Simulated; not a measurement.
Records of electronic-structure calculations.

```
! title: Simulated STM of Cu(311)
! method: plane-wave DFT, LDA, built-in PAW; Tersoff-Hamann images (and 1 further level or step)
! program: unnamed code
! settings of one run: cutoff 420 eV, 24×14×1 k-mesh, Fermi-Dirac occupations, smearing width 0.05 eV, surface Cu(311), biases (-0.2, -0.7, -1.5, 0.2, 0.7, 1.5) V, heights (2.5, 4) Å
! cost: 4 runs, 22 min in all on 4 threads of Arm Neoverse N1, shared host (the runs of this entry)
! notes: The program’s warnings: published levels not confirmed and xc potential rough in thin density. The in-plane cell was held at the value typed in, not relaxed.
! work function: 4.85 eV
! filled states, sample bias -0.2 V, setpoint the mean density at 2.5 Å: corrugation 0.37 Å, highest over Cu
! filled states, sample bias -0.2 V, setpoint the mean density at 4 Å: corrugation 0.14 Å, highest over Cu
! filled states, sample bias -0.7 V, setpoint the mean density at 2.5 Å: corrugation 0.38 Å, highest over Cu
! filled states, sample bias -0.7 V, setpoint the mean density at 4 Å: corrugation 0.14 Å, highest over Cu
! filled states, sample bias -1.5 V, setpoint the mean density at 2.5 Å: corrugation 0.40 Å, highest over Cu
! filled states, sample bias -1.5 V, setpoint the mean density at 4 Å: corrugation 0.16 Å, highest over Cu
! empty states, sample bias +0.2 V, setpoint the mean density at 2.5 Å: corrugation 0.36 Å, highest over Cu
! empty states, sample bias +0.2 V, setpoint the mean density at 4 Å: corrugation 0.15 Å, highest over Cu
! empty states, sample bias +0.7 V, setpoint the mean density at 2.5 Å: corrugation 0.40 Å, highest over Cu
! empty states, sample bias +0.7 V, setpoint the mean density at 4 Å: corrugation 0.19 Å, highest over Cu
! empty states, sample bias +1.5 V, setpoint the mean density at 2.5 Å: corrugation 0.44 Å, highest over Cu
! empty states, sample bias +1.5 V, setpoint the mean density at 4 Å: corrugation 0.23 Å, highest over Cu
CELL_PARAMETERS angstrom
2.55266 0.00000 0.00000
-1.27633 4.23310 0.00000
0.00000 0.00000 25.70765
ATOMIC_POSITIONS crystal
Cu 0.81818 0.63636 0.33064
Cu 0.09091 0.18182 0.37298
Cu 0.36364 0.72727 0.41532
Cu 0.63792 0.27608 0.45440
Cu 0.91426 0.82931 0.49435
Cu 0.19135 0.38375 0.53494
Cu 0.46548 0.93251 0.57338
Cu 0.74949 0.50021 0.61644
Cu 0.02481 0.05193 0.64898
```

[Logs are printed without paths, hosts, clocks, repeated set-up lines and the standing remarks that a program may print on its own settings, such as how far it seeks lower states.]

[Hosts, paths, dates, database ids (printed as entryN), source tags and the programs' standing remarks are cut or masked in the printed files.]
